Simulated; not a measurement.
## Hf/AlN/ZrN: conductance against the thickness of the layer

Aim: the conductance of Hf/AlN/ZrN junctions as the barrier thickens. The lower electrode is Hf hcp(0001), the upper one ZrN rock salt(111); the barrier is AlN zinc blende(111) (whole bilayers). In the first transport cell, after relaxation, the nearest pair of electrode and barrier is Hf–N at 2.48 Å, at a slant, at the lower face and Zr–Al at 3.27 Å, at a slant, at the upper one. All share a net of side 3.111 Å, which strains the lower electrode by -2.8 %, the upper one by -4.4 % and the barrier by +0.0 %, against typed lattice constants near PBE's. The first steps treat the bulk electrodes alone.

Main program and level: unnamed code; PBE DFT, plane waves, PAW files, in the first sound run; inputs show where later runs differ.

**1. The structure**

It takes space group P6_3/mmc (No. 194, hexagonal). Conventional cell: a = 3.111 Å, b = 3.111 Å, c = 5.148 Å, α = 90.00°, β = 90.00°, γ = 120.00°. Nearest to Hf lie 12 Hf at 3.11 to 3.14 Å.

**2. Layer spacing of the electrode, 2 atoms, electrode Hf hcp(0001)**

The electrode is held to the junction's net and relaxed along the normal; its spacing is used for the ideal lead layers.

input.yaml

```yaml
crystal:
  lattice:
    - [3.111, 0.0, 0.0]
    - [-1.5555, 2.6942050312, 0.0]
    - [0.0, 0.0, 5.1483171875]
  atoms:
    - { symbol: Hf, position: [0.0, 0.0, 0.0] }
    - { symbol: Hf, position: [0.3333333333, 0.6666666667, 0.5] }
kpoints:
  mp_grid: { grid: [12, 12, 6] }
scf:
  occupations: { method: fermi_dirac, width: 0.1 }
  max_iter: 150
hamiltonian:
  xc: pbe
relax:
  f_tol: 0.01
  max_steps: 40
  cell: { fix: [a, b, angles] }
```

Command:

```
$ dft run input.yaml --threads 4 --pin off --max-ram 12288MiB --backend cpu --events-out ev --progress --plain --runs-dir out
```

Numbers of over 12 decimals in the logs are rounded to 6 here.

The program printed:

```text
Engine: dft, x86_64-unknown-linux-gnu
Pseudopotentials: kind: paw
Pseudopotential: Hf, paw, valence charge 26, recommended cutoff 420 eV (normal), Hf.paw
Functional definition: PBE
  parameter kappa = 0.804
  parameter beta = 0.066725
  exchange = pbe_x(kappa = kappa, mu = beta*pi^2/3)
  correlation = pbe_c(beta = beta)
Crystal: 2 atoms, lattice volume = 43.152 Å³
Basis set: ecut = 420 eV, 833 PW (Γ), exchange–correlation on 48×48×72 points (8 copies of the dense FFT grid, shifted against one another)
Bands: 32, of which v1, the nominal top of the filled ones, is band 26 counted from 1 (25 counted from 0)
Symmetry: 24 space group operations
Space group: P63/mmc (ITA 194), of the structure as read, at distance tolerance 3.5e-5 Å
k-points: 76 of 864
Non-local potential: Hf, projectors of the file, l = 0: 3, l = 1: 2, l = 2: 2, l = 3: 3
PAW form: soft (Blöchl's): semilocal exchange-correlation on the pseudo side does not see the compensation charge
PAW one-centre angular grid: Hf, 590 points (default); XC on 64 Gauss nodes
Initial density: superposition of atomic densities (neutral atoms: chi_scale 0, normalization atom), corrected by the library's trained network
Initial wavefunctions: pseudopotential atomic-orbital guess
Functional: x = pbe(κ = 0.804, μ = 0.219515), c = pbe(β = 0.066725)
SCF iter   1: F=—  HF=-31442.698795 eV  |F-HF|=—  |Δ(HF+E_count)|=         —  Δρ=3.03e-3  dr2=1.90e-3  ethr=1.77e-3  ⟨swp⟩=4.4  Hψ=8015  notcnv=0
preconditioner: auto → Kerker (q_TF=auto, 2.814 Å⁻¹)  [metal: Δε(μ)=0.076 eV  Ē_g=17.583 eV  σ=0.100 eV  W_gap=0.19  n_scr=22 (ndim 8)  ℏωp=39.2 eV  f_vac=0.000  D(μ)=1.65/eV (n_scr^D=10)]
SCF iter   2: F=—  HF=-31442.698914 eV  |F-HF|=—  |Δ(HF+E_count)|=   1.18e-4  Δρ=1.90e-3  dr2=8.26e-4  ethr=3.65e-6  ⟨swp⟩=2.1  Hψ=3818  notcnv=0
SCF iter   3: F=—  HF=-31442.699135 eV  |F-HF|=—  |Δ(HF+E_count)|=   2.21e-4  Δρ=3.91e-4  dr2=6.26e-5  ethr=1.59e-6  ⟨swp⟩=2.0  Hψ=3807  notcnv=0
SCF iter   4: F=—  HF=-31442.699060 eV  |F-HF|=—  |Δ(HF+E_count)|=   7.53e-5  Δρ=2.19e-4  dr2=1.11e-5  ethr=1.20e-7  ⟨swp⟩=2.0  Hψ=4408  notcnv=0
SCF iter   5: F=—  HF=-31442.699088 eV  |F-HF|=—  |Δ(HF+E_count)|=   2.88e-5  Δρ=4.42e-5  dr2=3.94e-7  ethr=2.14e-8  ⟨swp⟩=2.0  Hψ=2821  notcnv=0
SCF iter   6: F=-31442.699089 eV  HF=-31442.699089 eV  |F-HF|=7.28e-11  |Δ(HF+E_count)|=   3.49e-7  Δρ=1.38e-5  dr2=4.37e-8  ethr=1.92e-10  ⟨swp⟩=5.0  Hψ=9900  notcnv=0
SCF 1 converged in 6 iterations: F = -31442.699089 eV  dr2 = 4.37e-8
  greatest PAW one-centre occupation: 0.998 electrons in one spin orbital (limit 2), on the Hf atom at site 1 (counted from 0), in its partial waves of l = 0
relax step   1: F+E_penalty+E_count = -31442.69908885 eV  Δ(F+E_penalty+E_count) = +0.000e0 eV  max|allowed force component| = 1.480e-16 eV/Å  Δτ_max = 0.0000 Å  P = +5.020 GPa  Ω = 43.152 Å³  fix = [a, b, alpha, beta, gamma]  reactions: a +6.898, b +6.898 GPa  (6 SCF iters, dr2 threshold 1.00e-7 eV, accepted)
Crystal: 2 atoms, lattice volume = 43.657 Å³
Basis set: ecut = 420 eV, 869 PW (Γ), exchange–correlation on 48×48×72 points (8 copies of the dense FFT grid, shifted against one another)
Initial density: handed on by an earlier stage of this run
Initial wavefunctions: those handed on with the density
iter 1 solved again at ethr=1.97e-7 eV; its pass at ethr=3.10e-3 eV (dr2=1.02e-4 eV) is discarded
SCF iter   1: F=—  HF=-31442.699228 eV  |F-HF|=—  |Δ(HF+E_count)|=         —  Δρ=6.56e-4  dr2=1.35e-4  ethr=1.97e-7  ⟨swp⟩=2.7  Hψ=12696  notcnv=0
preconditioner: auto → Kerker (q_TF=auto, 2.809 Å⁻¹)  [metal: Δε(μ)=0.060 eV  Ē_g=17.586 eV  σ=0.100 eV  W_gap=0.15  n_scr=22 (ndim 8)  ℏωp=38.9 eV  f_vac=0.000  D(μ)=1.70/eV (n_scr^D=22)]
SCF iter   2: F=—  HF=-31442.699233 eV  |F-HF|=—  |Δ(HF+E_count)|=   4.91e-6  Δρ=3.88e-4  dr2=5.53e-5  ethr=1.97e-7  ⟨swp⟩=2.6  Hψ=4550  notcnv=0
SCF iter   3: F=—  HF=-31442.699229 eV  |F-HF|=—  |Δ(HF+E_count)|=   4.74e-6  Δρ=1.28e-4  dr2=8.19e-6  ethr=1.06e-7  ⟨swp⟩=2.0  Hψ=3704  notcnv=0
SCF iter   4: F=—  HF=-31442.699222 eV  |F-HF|=—  |Δ(HF+E_count)|=   6.67e-6  Δρ=5.85e-5  dr2=8.29e-7  ethr=1.58e-8  ⟨swp⟩=2.0  Hψ=4418  notcnv=0
SCF iter   5: F=-31442.699222 eV  HF=-31442.699222 eV  |F-HF|=1.19e-8  |Δ(HF+E_count)|=   3.12e-7  Δρ=8.64e-6  dr2=2.35e-8  ethr=3.85e-10  ⟨swp⟩=4.4  Hψ=9096  notcnv=0
SCF 2 converged in 5 iterations: F = -31442.699222 eV  dr2 = 2.35e-8
relax step   2: F+E_penalty+E_count = -31442.69922153 eV  Δ(F+E_penalty+E_count) = -1.327e-4 eV  max|allowed force component| = 1.527e-16 eV/Å  Δτ_max = 0.0000 Å  P = +3.629 GPa  Ω = 43.657 Å³  energy of the carried Pulay correction = -1.497e-4 eV  fix = [a, b, alpha, beta, gamma]  reactions: a +5.969, b +5.969 GPa  (5 SCF iters, dr2 threshold 2.00e-7 eV, accepted)
Crystal: 2 atoms, lattice volume = 43.427 Å³
Basis set: ecut = 420 eV, 857 PW (Γ), exchange–correlation on 48×48×72 points (8 copies of the dense FFT grid, shifted against one another)
iter 1 solved again at ethr=2.75e-8 eV; its pass at ethr=3.10e-3 eV (dr2=1.43e-5 eV) is discarded
SCF iter   1: F=—  HF=-31442.700042 eV  |F-HF|=—  |Δ(HF+E_count)|=         —  Δρ=3.00e-4  dr2=2.77e-5  ethr=2.75e-8  ⟨swp⟩=3.1  Hψ=12827  notcnv=0
preconditioner: auto → Kerker (q_TF=auto, 2.811 Å⁻¹)  [metal: Δε(μ)=0.083 eV  Ē_g=17.581 eV  σ=0.100 eV  W_gap=0.20  n_scr=22 (ndim 8)  ℏωp=39.0 eV  f_vac=0.000  D(μ)=1.68/eV (n_scr^D=22)]
SCF iter   2: F=—  HF=-31442.700068 eV  |F-HF|=—  |Δ(HF+E_count)|=   2.54e-5  Δρ=1.78e-4  dr2=1.14e-5  ethr=2.75e-8  ⟨swp⟩=2.0  Hψ=4392  notcnv=0
SCF iter   3: F=—  HF=-31442.700067 eV  |F-HF|=—  |Δ(HF+E_count)|=   8.73e-7  Δρ=6.08e-5  dr2=1.80e-6  ethr=2.19e-8  ⟨swp⟩=2.0  Hψ=3692  notcnv=0
SCF iter   4: F=-31442.700066 eV  HF=-31442.700066 eV  |F-HF|=9.87e-8  |Δ(HF+E_count)|=   1.28e-6  Δρ=2.67e-5  dr2=1.70e-7  ethr=3.85e-10  ⟨swp⟩=3.2  Hψ=11197  notcnv=0
SCF 3 converged in 4 iterations: F = -31442.700066 eV  dr2 = 1.70e-7
relax step   3: F+E_penalty+E_count = -31442.70006558 eV  Δ(F+E_penalty+E_count) = -8.440e-4 eV  max|allowed force component| = 1.897e-16 eV/Å  Δτ_max = 0.0000 Å  P = +4.249 GPa  Ω = 43.427 Å³  energy of the carried Pulay correction = -8.188e-5 eV  fix = [a, b, alpha, beta, gamma]  reactions: a +6.386, b +6.386 GPa  (4 SCF iters, dr2 threshold 2.00e-7 eV, accepted)
Initial wavefunctions: pseudopotential atomic-orbital guess (no wavefunctions were taken with the density)
iter 1 solved again at ethr=3.45e-9 eV; its pass at ethr=3.10e-3 eV (dr2=1.79e-6 eV) is discarded
SCF iter   1: F=—  HF=-31442.700113 eV  |F-HF|=—  |Δ(HF+E_count)|=         —  Δρ=2.86e-5  dr2=1.76e-7  ethr=3.45e-9  ⟨swp⟩=3.8  Hψ=16098  notcnv=0
preconditioner: auto → Kerker (q_TF=auto, 2.811 Å⁻¹)  [metal: Δε(μ)=0.082 eV  Ē_g=17.585 eV  σ=0.100 eV  W_gap=0.20  n_scr=22 (ndim 8)  ℏωp=39.0 eV  f_vac=0.000  D(μ)=1.68/eV (n_scr^D=22)]
SCF iter   2: F=—  HF=-31442.700143 eV  |F-HF|=—  |Δ(HF+E_count)|=   3.01e-5  Δρ=1.82e-5  dr2=8.83e-8  ethr=3.38e-10  ⟨swp⟩=2.0  Hψ=3515  notcnv=0
SCF iter   3: F=—  HF=-31442.700143 eV  |F-HF|=—  |Δ(HF+E_count)|=   8.17e-9  Δρ=6.13e-6  dr2=1.40e-8  ethr=1.70e-10  ⟨swp⟩=2.0  Hψ=4405  notcnv=0
SCF iter   4: F=—  HF=-31442.700143 eV  |F-HF|=—  |Δ(HF+E_count)|=   2.62e-9  Δρ=2.64e-6  dr2=3.03e-9  ethr=2.70e-11  ⟨swp⟩=2.2  Hψ=3897  notcnv=0
SCF iter   5: F=—  HF=-31442.700143 eV  |F-HF|=—  |Δ(HF+E_count)|=  5.75e-10  Δρ=5.57e-7  dr2=1.60e-10  ethr=5.83e-12  ⟨swp⟩=2.0  Hψ=4170  notcnv=0
SCF iter   6: F=—  HF=-31442.700143 eV  |F-HF|=—  |Δ(HF+E_count)|=  2.18e-11  Δρ=1.21e-7  dr2=7.56e-12  ethr=1.00e-12  ⟨swp⟩=5.3  Hψ=12559  notcnv=0
SCF iter   7: F=-31442.700143 eV  HF=-31442.700143 eV  |F-HF|=7.28e-12  |Δ(HF+E_count)|=  7.28e-12  Δρ=1.45e-8  dr2=8.30e-14  ethr=1.00e-12  ⟨swp⟩=5.5  Hψ=11101  notcnv=0
SCF 4 converged in 7 iterations: F = -31442.700143 eV  dr2 = 8.30e-14
relax step   4: F+E_penalty+E_count = -31442.70014324 eV  Δ(F+E_penalty+E_count) = -7.766e-5 eV  max|allowed force component| = 1.388e-16 eV/Å  Δτ_max = 0.0000 Å  P = +4.249 GPa  Ω = 43.427 Å³  fix = [a, b, alpha, beta, gamma]  reactions: a +6.386, b +6.386 GPa  stress off target by 2.35e-2 GPa on what of the cell is left free  SCF on the basis re-selected at this cell (its energy is not comparable with the rows above)  (7 SCF iters)
basis re-selected at this cell: Δ(F+E_penalty+E_count) = -7.766e-5 eV, ΔP = +0.000 GPa vs the last step (what re-selecting the basis moved, of the pressure what is left beyond the Pulay correction that the steps carried, after the strain that the cell walked since its last selection, with what the two solves' SCF thresholds leave and, on support functions, any second-order correction that the steps lacked; it is no m [...]
SCF converged after 7 iterations
Free energy (F): -31442.700143 eV
Harris-Foulkes:  -31442.700143 eV  (|F-HF|=7.28e-12)
Internal energy: -31442.641375 eV  (E = F + TS)
E sigma→0 (E₀):  -31442.670759 eV
Entropy (-TS):   -0.058768 eV (-29.384 meV/atom)
Fermi energy:    20.527431 eV
--- Per-component energies (eV) ---
  E_band       = 110.536867
  E_kinetic    = 851.156554
  E_local      = -9981.344323  (includes V_loc(G=0)·N_el)
  E_nonlocal   = -2488.403413
  E_hartree    = 4710.273908
  E_xc         = -601.256710
  E_vxc        = -533.755221  (∫ρ·V_xc dr)
  E_paw        = -13856.266406  (= ΣΔE_a)
  E_vpaw       = 2842.335457  (= ΣTr[D̂ρ^β])
  E_aug_tail   = -0.000002  (compensation charges beyond the density's cutoff)
  E_ewald      = -10076.800984
  E_smearing   = -0.058768  (= −TS)
  E_closure    = -0.000000  (closes the sum)
  Σ components = -31442.700143   (vs F -31442.700143, Δ=0.00e0)
--- Forces (eV/Å), atoms counted from 1 ---
  atom   1  Hf    -0.00000000    -0.00000000     0.00000000
  atom   2  Hf    -0.00000000     0.00000000     0.00000000
  max |Σ_I F_I| component: 7.40e-17 eV/Å
--- Stress (GPa, compression-positive) ---
        6.385957       0.000000       0.000000
       -0.000000       6.385957       0.000000
        0.000000       0.000000      -0.023504
  P = ⅓ Tr σ = 4.2495 GPa (42.495 kbar)
--- Relaxed structure (3 steps of the walk, 3 accepted, 1 SCFs on fresh bases) ---
  F+E_penalty+E_count = -31442.70014324 eV   max|allowed force component| = 1.388e-16 eV/Å   (the final SCF, on the basis selected at the relaxed cell)
  cell:  # Å, volume = 43.4274 Å³
    - [3.111000, 0, 0.0]
    - [-1.555500, 2.694205, 0.0]
    - [0.0, 0.0, 5.181234]
  atoms:
    - { symbol: Hf, position: [9.251858539620023e-18, -5.088522196306341e-17, 0.0] }
    - { symbol: Hf, position: [0.333333, 0.666667, 0.500000] }
```

Wall time 19 s (4 threads of AMD EPYC 7571, shared host); peak memory 0.47 GiB.

Relaxation path:

```csv
step,energy less that of the first step (eV),largest force component (eV/Å),pressure (GPa),volume (Å³)
1,0.0000,0.0000,5.02,43.15
2,-0.0001,0.0000,3.63,43.66
3,-0.0010,0.0000,4.25,43.43
4*,-0.0011,0.0000,4.25,43.43
```

Relaxation steps marked * repeat the geometry before them on a plane-wave basis chosen anew for their cell, so energy and pressure can jump there.

Forces are held to the 24 operations that the run works with; a distortion that breaks them can't arise in this run.

```csv
"conventional cell, symmetrised",before,after,change
a (Å),3.111,3.111,+0.0 %
b (Å),3.111,3.111,+0.0 %
c (Å),5.148,5.181,+0.6 %
volume (Å³/atom),21.58,21.71,+0.6 %
```

Final coordinates:

```cif
data_structure
_symmetry_space_group_name_H-M 'P 1'
_symmetry_Int_Tables_number 1
_cell_length_a 3.1110
_cell_length_b 3.1110
_cell_length_c 5.1812
_cell_angle_alpha 90.000
_cell_angle_beta 90.000
_cell_angle_gamma 120.000
_cell_volume 43.43
loop_
_atom_site_label
_atom_site_type_symbol
_atom_site_fract_x
_atom_site_fract_y
_atom_site_fract_z
_atom_site_occupancy
Hf1 Hf 0.00000 0.00000 0.00000 1
Hf2 Hf 0.33333 0.66667 0.50000 1
```

This step gave:

```
free energy  : -31442.7001 eV
Fermi energy : 20.53 eV
pressure     : 4.249 GPa
```

**3. The strained electrode, 6 atoms, electrode ZrN rock salt(111)**

System of this step: ZrN. The structure is trigonal, space group R-3m (No. 166). Conventional cell: a = 3.111 Å, b = 3.111 Å, c = 8.210 Å, α = 90.00°, β = 90.00°, γ = 120.00°. Nearest to Zr lie 6 N at 2.26 Å. Nearest to N lie 6 Zr at 2.26 Å. Farther neighbours and most contacts between anions are not listed.

The electrode is held to the junction's net and relaxed along the normal; its spacing is used for the ideal lead layers.

input.yaml, the sections that differ from step 2:

```yaml
crystal:
  lattice:
    - [3.111, 0.0, 0.0]
    - [-1.5555, 2.6942050312, 0.0]
    - [0.0, 0.0, 8.2103835023]
  atoms:
    - { symbol: Zr, position: [0.0, 0.0, 0.0] }
    - { symbol: "N", position: [0.3333333333, 0.6666666667, 0.1666666667] }
    - { symbol: Zr, position: [0.6666666667, 0.3333333333, 0.3333333333] }
    - { symbol: "N", position: [0.0, 0.0, 0.5] }
    - { symbol: Zr, position: [0.3333333333, 0.6666666667, 0.6666666667] }
    - { symbol: "N", position: [0.6666666667, 0.3333333333, 0.8333333333] }
kpoints:
  mp_grid: { grid: [12, 12, 4] }
# scf, hamiltonian, relax: as in step 2
```

The program printed:

```text
[...]
Crystal: 6 atoms, lattice volume = 68.817 Å³
Basis set: ecut = 420 eV, 1359 PW (Γ), exchange–correlation on 48×48×120 points (8 copies of the dense FFT grid, shifted against one another)
Bands: 32, of which v1, the nominal top of the filled ones, is band 26 counted from 1 (25 counted from 0)
Symmetry: 36 space group operations
[...]
k-points: 69 of 576
[...]
SCF iter   1: F=—  HF=-13713.573379 eV  |F-HF|=—  |Δ(HF+E_count)|=         —  Δρ=2.02e-3  dr2=2.56e-3  ethr=1.77e-3  ⟨swp⟩=4.7  Hψ=8598  notcnv=0
[...]
SCF iter   6: F=-13713.571319 eV  HF=-13713.571319 eV  |F-HF|=1.09e-9  |Δ(HF+E_count)|=   5.84e-9  Δρ=3.39e-6  dr2=4.61e-9  ethr=1.96e-10  ⟨swp⟩=4.0  Hψ=6931  notcnv=0
SCF 1 converged in 6 iterations: F = -13713.571319 eV  dr2 = 4.61e-9
[...]
relax step   1: F+E_penalty+E_count = -13713.57131884 eV  Δ(F+E_penalty+E_count) = +0.000e0 eV  max|allowed force component| = 2.903e-27 eV/Å  Δτ_max = 0.0000 Å  P = +15.625 GPa  Ω = 68.817 Å³  fix = [a, b, alpha, beta, gamma]  reactions: a +22.429, b +22.429 GPa  (6 SCF iters, dr2 threshold 1.00e-7 eV, accepted)
Crystal: 6 atoms, lattice volume = 69.318 Å³
[...]
SCF iter   4: F=-13713.570739 eV  HF=-13713.570739 eV  |F-HF|=2.00e-8  |Δ(HF+E_count)|=   1.04e-5  Δρ=3.10e-5  dr2=4.88e-7  ethr=1.18e-9  ⟨swp⟩=3.0  Hψ=9322  notcnv=0
SCF 2 converged in 4 iterations: F = -13713.570739 eV  dr2 = 4.88e-7
relax step   2: F+E_penalty+E_count = -13713.57073884 eV  Δ(F+E_penalty+E_count) = +5.800e-4 eV  max|allowed force component| = 5.151e-26 eV/Å  Δτ_max = 0.0000 Å  P = +13.364 GPa  Ω = 69.318 Å³  energy of the carried Pulay correction = -1.160e-3 eV  fix = [a, b, alpha, beta, gamma]  reactions: a +20.860, b +20.860 GPa  (4 SCF iters, dr2 threshold 6.00e-7 eV, accepted)
Crystal: 6 atoms, lattice volume = 69.094 Å³
[...]
SCF iter   4: F=-13713.572406 eV  HF=-13713.572406 eV  |F-HF|=1.30e-8  |Δ(HF+E_count)|=   1.66e-6  Δρ=1.30e-5  dr2=9.62e-8  ethr=1.18e-9  ⟨swp⟩=2.8  Hψ=8545  notcnv=0
SCF 3 converged in 4 iterations: F = -13713.572406 eV  dr2 = 9.62e-8
relax step   3: F+E_penalty+E_count = -13713.57240567 eV  Δ(F+E_penalty+E_count) = -1.667e-3 eV  max|allowed force component| = 1.246e-25 eV/Å  Δτ_max = 0.0000 Å  P = +14.363 GPa  Ω = 69.094 Å³  energy of the carried Pulay correction = -6.430e-4 eV  fix = [a, b, alpha, beta, gamma]  reactions: a +21.551, b +21.551 GPa  (4 SCF iters, dr2 threshold 6.00e-7 eV, accepted)
[...]
SCF iter   5: F=-13713.573113 eV  HF=-13713.573113 eV  |F-HF|=1.82e-12  |Δ(HF+E_count)|=  6.15e-10  Δρ=1.22e-7  dr2=2.68e-12  ethr=1.00e-12  ⟨swp⟩=3.0  Hψ=9558  notcnv=0
SCF 4 converged in 5 iterations: F = -13713.573113 eV  dr2 = 2.68e-12
relax step   4: F+E_penalty+E_count = -13713.57311305 eV  Δ(F+E_penalty+E_count) = -7.074e-4 eV  max|allowed force component| = 1.524e-28 eV/Å  Δτ_max = 0.0000 Å  P = +14.377 GPa  Ω = 69.094 Å³  fix = [a, b, alpha, beta, gamma]  reactions: a +21.559, b +21.559 GPa  stress off target by 1.42e-2 GPa on what of the cell is left free  SCF on the basis re-selected at this cell (its energy is not comparable with the rows above)  (5 SCF iters)
[...]
SCF converged after 5 iterations
Free energy (F): -13713.573113 eV
[...]
Internal energy: -13713.515387 eV  (E = F + TS)
E sigma→0 (E₀):  -13713.544250 eV
Entropy (-TS):   -0.057726 eV (-9.621 meV/atom)
Fermi energy:    18.482676 eV
[...]
--- Stress (GPa, compression-positive) ---
       21.558863       0.000000       0.000000
        0.000000      21.558863      -0.000000
        0.000000      -0.000000       0.014211
  P = ⅓ Tr σ = 14.3773 GPa (143.773 kbar)
--- Relaxed structure (3 steps of the walk, 3 accepted, 1 SCFs on fresh bases) ---
[...]
cell:  # Å, volume = 69.0940 Å³
    - [3.111000, 0, 0]
    - [-1.555500, 2.694205, 0]
    - [0, 0, 8.243460]
  atoms:
    - { symbol: Zr, position: [0, 0, 0] }
    - { symbol: N, position: [0.333333, 0.666667, 0.166667] }
    - { symbol: Zr, position: [0.666667, 0.333333, 0.333333] }
    - { symbol: N, position: [0, 0, 0.5] }
    - { symbol: Zr, position: [0.333333, 0.666667, 0.666667] }
    - { symbol: N, position: [0.666667, 0.333333, 0.833333] }
```

Wall time 21 s (4 threads); peak memory 0.53 GiB; 75 s of CPU time.

This run has no spin polarisation although its electron count is odd.

Step by step:

```csv
step,energy less that of the first step (eV),largest force component (eV/Å),pressure (GPa),volume (Å³)
1,0.0000,0.0000,15.62,68.82
2,0.0006,0.0000,13.36,69.32
3,-0.0011,0.0000,14.36,69.09
4*,-0.0018,0.0000,14.38,69.09
```

Relaxation steps marked * repeat the geometry before them on a plane-wave basis chosen anew for their cell, so energy and pressure can jump there.

The run keeps the 36 symmetry operations that it works with, so distortions that break them were not tested.

```csv
"conventional cell, symmetrised",before,after,change
a (Å),3.111,3.111,+0.0 %
b (Å),3.111,3.111,+0.0 %
c (Å),8.210,8.243,+0.4 %
volume (Å³/atom),11.47,11.52,+0.4 %
```

Final coordinates:

```xyz
6
Lattice="3.1110 0.0000 0.0000 -1.5555 2.6942 0.0000 0.0000 0.0000 8.2435" Properties=species:S:1:pos:R:3 pbc="T T T"
Zr    0.0000    0.0000    0.0000
N     0.0000    1.7961    1.3739
Zr    1.5555    0.8981    2.7478
N     0.0000    0.0000    4.1217
Zr    0.0000    1.7961    5.4956
N     1.5555    0.8981    6.8695
```

Numbers from this step:

```
free energy  : -13713.5731 eV
Fermi energy : 18.48 eV
pressure     : 14.38 GPa
```

(Continued in part 2 of 7.)

[Logs are printed without paths, hosts, clocks, repeated set-up lines and the standing remarks that a program may print on its own settings, such as how far it seeks lower states.]

[Hosts, paths, dates, database ids (printed as entryN), source tags and the programs' standing remarks are cut or masked in the printed files.]
